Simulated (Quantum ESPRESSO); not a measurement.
# ZnCu: valence-band photoemission, part 5 of 18

Wanted: projected DOS of ZnCu, weighted into photoemission and X-ray emission spectra, at several levels of theory.

Quantum ESPRESSO 7.5; DFT, LDA, plane waves, ultrasoft GBRV pseudopotentials, scalar-relativistic (the session's first sound run).

So far. Step 4 (Projected DOS and spectra): At the Fermi level the DOS is 0.54 states/eV a cell, and on the broadened curves Cu 4p holds 36 % of the total there. Step 5 (The base run: bands): Of the bands kept, 2 cross the Fermi level on this path.

## Step 6: With PBEsol: self-consistent run

This step: DFT, PBEsol, plane waves, ultrasoft GBRV pseudopotentials, scalar-relativistic (Quantum ESPRESSO 7.5).

The run is repeated with PBEsol on the same cell, to see how much the levels hang on the functional.

Contents of scf.in:

```
&control
  calculation = 'scf'
  prefix = 'pes'
  outdir = './tmp'
  pseudo_dir = './pp'
  tprnfor = .true.
  tstress = .true.
/
&system
  ibrav = 0
  nat = 2
  ntyp = 2
  ecutwfc = 40.0
  ecutrho = 200.0
  occupations = 'smearing'
  nbnd = 28
  smearing = 'fd'
  degauss = 0.00367
/
&electrons
  conv_thr = 1.2e-08
  mixing_beta = 0.5
  electron_maxstep = 120
/
ATOMIC_SPECIES
Zn 65.3800 zn_pbesol_v1.uspp.F.UPF
Cu 63.5460 cu_pbesol_v1.2.uspp.F.UPF
CELL_PARAMETERS angstrom
 2.945000000 0.000000000 0.000000000
 0.000000000 2.945000000 0.000000000
 0.000000000 0.000000000 2.945000000
ATOMIC_POSITIONS crystal
Zn 0.500000000 0.500000000 0.500000000
Cu 0.000000000 0.000000000 0.000000000
K_POINTS automatic
14 14 14 0 0 0
```

Command:

```bash
$ OMP_NUM_THREADS=1 mpirun -n 4 pw.x -nk 4 -in scf.in > scf.out
```

Output:

```text
[banner, memory and clock lines left out]
Program PWSCF v.7.5 starts

          URL

     Message from routine setup:
     using ibrav=0 with symmetry is DISCOURAGED, use correct ibrav instead

     G-vector sticks info

     bravais-lattice index     =            0
     lattice parameter (alat)  =       5.5652  a.u.
     unit-cell volume          =     172.3664 (a.u.)^3
     number of atoms/cell      =            2
     number of atomic types    =            2
     number of electrons       =        39.00
     number of Kohn-Sham states=           28
     kinetic-energy cutoff     =      40.0000  Ry
     charge density cutoff     =     200.0000  Ry
     scf convergence threshold =      1.2E-08
     mixing beta               =       0.5000
     number of iterations used =            8  plain     mixing
     Exchange-correlation= SLA  PW   PSX  PSC
                           (   1   4  10   8   0   0   0)

     celldm(1)=   5.565243  celldm(2)=   0.000000  celldm(3)=   0.000000
     celldm(4)=   0.000000  celldm(5)=   0.000000  celldm(6)=   0.000000

     crystal axes: (cart. coord. in units of alat)
               a(1) = (   1.000000   0.000000   0.000000 )
               a(2) = (   0.000000   1.000000   0.000000 )
               a(3) = (   0.000000   0.000000   1.000000 )

     reciprocal axes: (cart. coord. in units 2 pi/alat)
               b(1) = (  1.000000  0.000000  0.000000 )
               b(2) = (  0.000000  1.000000  0.000000 )
               b(3) = (  0.000000  0.000000  1.000000 )

     PseudoPot. # 1 for Zn read from file:
     ./pp/zn_pbesol_v1.uspp.F.UPF
     Pseudo is Ultrasoft, Zval = 20.0
     Generated by new atomic code, or converted to UPF format
     Using radial grid of  943 points,  6 beta functions with:
                l(1) =   0
                l(2) =   0
                l(3) =   1
                l(4) =   1
                l(5) =   2
                l(6) =   2
     Q(r) pseudized with  8 coefficients,  rinner =    1.100   1.100   1.100
                                                       1.100   1.100

     PseudoPot. # 2 for Cu read from file:
     ./pp/cu_pbesol_v1.2.uspp.F.UPF
     Pseudo is Ultrasoft + core correction, Zval = 19.0
     Generated by new atomic code, or converted to UPF format
     Using radial grid of  867 points,  6 beta functions with:
                l(1) =   0
                l(2) =   0
                l(3) =   1
                l(4) =   1
                l(5) =   2
                l(6) =   2
     Q(r) pseudized with  8 coefficients,  rinner =    1.150   1.150   1.150
                                                       1.150   1.150

     atomic species   valence    mass     pseudopotential
     Zn               20.00    65.38000     Zn( 1.00)
     Cu               19.00    63.54600     Cu( 1.00)

     48 Sym. Ops., with inversion, found

   Cartesian axes

     site n.     atom                  positions (alat units)
         1        Zn     tau(   1) = (   0.5000000   0.5000000   0.5000000  )
         2        Cu     tau(   2) = (   0.0000000   0.0000000   0.0000000  )

     number of k points=   120  Fermi-Dirac smearing, width (Ry)=  0.0037

     Number of k-points >= 100: set verbosity='high' to print them.

     Dense  grid:     8217 G-vectors     FFT dimensions: (  25,  25,  25)

     Smooth grid:     5887 G-vectors     FFT dimensions: (  24,  24,  24)

     Initial potential from superposition of free atoms

     starting charge      37.9999, renormalised to      39.0000
     Starting wfcs are   26 randomized atomic wfcs +    2 random wfcs

     per-process dynamical memory:    23.7 Mb

     Self-consistent Calculation

     iteration #  1     ecut=    40.00 Ry     beta= 0.50
     Davidson diagonalization with overlap
     ethr =  1.00E-02,  avg # of iterations =  5.2

     total energy              =    -859.41003864 Ry
     estimated scf accuracy    <       9.20181938 Ry

     iteration #  2     ecut=    40.00 Ry     beta= 0.50
     Davidson diagonalization with overlap
     ethr =  1.00E-02,  avg # of iterations =  2.5

     total energy              =    -862.41645444 Ry
     estimated scf accuracy    <      15.83477850 Ry

     iteration #  3     ecut=    40.00 Ry     beta= 0.50
     Davidson diagonalization with overlap
     ethr =  1.00E-02,  avg # of iterations =  2.1

     total energy              =    -864.68031237 Ry
     estimated scf accuracy    <       3.46998054 Ry

     iteration #  4     ecut=    40.00 Ry     beta= 0.50
     Davidson diagonalization with overlap
     ethr =  8.90E-03,  avg # of iterations =  1.1

     total energy              =    -864.75412627 Ry
     estimated scf accuracy    <       0.58160225 Ry

     iteration #  5     ecut=    40.00 Ry     beta= 0.50
     Davidson diagonalization with overlap
     ethr =  1.49E-03,  avg # of iterations =  1.9

     total energy              =    -864.75113937 Ry
     estimated scf accuracy    <       0.13480684 Ry

     iteration #  6     ecut=    40.00 Ry     beta= 0.50
     Davidson diagonalization with overlap
     ethr =  3.46E-04,  avg # of iterations =  2.2

     total energy              =    -864.76755829 Ry
     estimated scf accuracy    <       0.03274273 Ry

     iteration #  7     ecut=    40.00 Ry     beta= 0.50
     Davidson diagonalization with overlap
     ethr =  8.40E-05,  avg # of iterations =  1.5

     total energy              =    -864.76388706 Ry
     estimated scf accuracy    <       0.01183743 Ry

     iteration #  8     ecut=    40.00 Ry     beta= 0.50
     Davidson diagonalization with overlap
     ethr =  3.04E-05,  avg # of iterations =  2.6

     total energy              =    -864.76594331 Ry
     estimated scf accuracy    <       0.00017481 Ry

     iteration #  9     ecut=    40.00 Ry     beta= 0.50
     Davidson diagonalization with overlap
     ethr =  4.48E-07,  avg # of iterations =  3.6

     total energy              =    -864.76592980 Ry
     estimated scf accuracy    <       0.00018323 Ry

     iteration # 10     ecut=    40.00 Ry     beta= 0.50
     Davidson diagonalization with overlap
     ethr =  4.48E-07,  avg # of iterations =  2.0

     total energy              =    -864.76595369 Ry
     estimated scf accuracy    <       0.00002149 Ry

     iteration # 11     ecut=    40.00 Ry     beta= 0.50
     Davidson diagonalization with overlap
     ethr =  5.51E-08,  avg # of iterations =  1.1

     total energy              =    -864.76595489 Ry
     estimated scf accuracy    <       0.00000183 Ry

     iteration # 12     ecut=    40.00 Ry     beta= 0.50
     Davidson diagonalization with overlap
     ethr =  4.69E-09,  avg # of iterations =  2.1

     total energy              =    -864.76595510 Ry
     estimated scf accuracy    <       0.00000005 Ry

     iteration # 13     ecut=    40.00 Ry     beta= 0.50
     Davidson diagonalization with overlap
     ethr =  1.19E-10,  avg # of iterations =  2.5

     End of self-consistent calculation

     Number of k-points >= 100: set verbosity='high' to print the bands.

     the Fermi energy is    15.4981 ev

!    total energy              =    -864.76595511 Ry
     estimated scf accuracy    <          3.5E-10 Ry
     smearing contrib. (-TS)   =      -0.00020919 Ry
     internal energy E=F+TS    =    -864.76574592 Ry

     The total energy is F=E-TS. E is the sum of the following terms:
     one-electron contribution =    -613.33613618 Ry
     hartree contribution      =     326.21178626 Ry
     xc contribution           =     -80.15107943 Ry
     ewald contribution        =    -497.49031656 Ry

     convergence has been achieved in  13 iterations

     Forces acting on atoms (cartesian axes, Ry/au):

     atom    1 type  1   force =     0.00000000    0.00000000    0.00000000
     atom    2 type  2   force =     0.00000000    0.00000000    0.00000000

     Total force =     0.000000     Total SCF correction =     0.000000

     Computing stress (Cartesian axis) and pressure

          total   stress  (Ry/bohr**3)                   (kbar)     P=      -46.18
  -0.00031393   0.00000000   0.00000000          -46.18        0.00        0.00
   0.00000000  -0.00031393   0.00000000            0.00      -46.18        0.00
   0.00000000   0.00000000  -0.00031393            0.00        0.00      -46.18

     XML data file, charge density, pseudopotentials, collected wavefunctions

                                        0.00s GPU  (    1326 calls)
```

The job ended after 11 s (4 MPI ranks of Arm Neoverse V2, shared host; 43 s of CPU time).

Numbers from this step:

- free energy: -11765.7402 eV
- Fermi energy: 15.50 eV
- pressure: -4.618 GPa

The run ends at a pressure of -4.62 GPa.

(Continued in part 6 of 18.)

[Logs are printed without paths, hosts, clocks, repeated set-up lines and the standing remarks that a program may print on its own settings, such as how far it seeks lower states.]

[Hosts, paths, dates, database ids (printed as entryN), source tags and the programs' standing remarks are cut or masked in the printed files.]

[Maps of the electrostatic potential energy from the unnamed code leave out the sawtooth potential of an applied field or a dipole correction, so their vacuum need not be flat; work functions include it.]

[Peak lists hold at most the 14 tallest peaks of each spectrum; further lines can be left out.]
